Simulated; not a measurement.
# Calculated records

## Generalised stacking fault on (111) (glide set) of a Ge-Si solid solution (72 atoms): support functions against a reference

The cell holds 72 atoms: 51 Ge and 21 Si. Cell: a = 6.849 Å, b = 11.862 Å, c = 19.704 Å, α = 90.0°, β = 83.3°, γ = 90.0°. It derives from Ge and Si. diamond-structure Ge (a = 5.5919 A), cell with z along [111], 1 x 3 x 2 periods; the third cell vector is tilted by 0.333 of 1/2[11-2] and lengthened by 0.2 A, so the cell holds one fault (glide set); displaced by a Gaussian of 0.01 A; 21 of 72 Ge sites given to Si at random (lattice constant by Vegard's rule between Ge and Si). The structure's axis is c.

* method: Kohn-Sham DFT, PBE, PAW (set soft_2), plane waves (and 3 further levels or steps)
* program: unnamed code
* settings of one run: cutoff 420 eV, 2×1×1 k-mesh, Gaussian occupations, smearing width 0.05 eV, threads 8, repeats 1×1×1
* cost: 12 runs, 25 min in all on 8 threads of Arm Neoverse V1, shared host (the runs of this entry)
* notes: The geometry was built by rule, was displaced at random and isn’t relaxed at this level: its force components are 0.47 eV/Å r.m.s. The host structure and its lattice constant were typed by rule, without a check against the phase diagram.
* free energy per atom: -3227.6079 eV/atom
* density: 4.485 g/cm³
* pressure: 2.159 GPa
* r.m.s. force component: 0.4668 eV/Å
* spacing of highest filled and lowest empty level: 0.2039 eV
* wall time of the 11 DFT runs: 25 min

Against plane waves at 750 eV, the forces differ by 0.19 meV/Å (0.040 %) with support functions medium, and by 0.023 meV/Å in the closest run (support functions high). At 72 atoms the fastest of the runs at a preset level, support functions low, takes 1.4 times the time of plane waves, in 12 SCF cycles against 9.

[Hosts, paths, dates, database ids (printed as entryN), source tags and the programs' standing remarks are cut or masked in the printed files.]
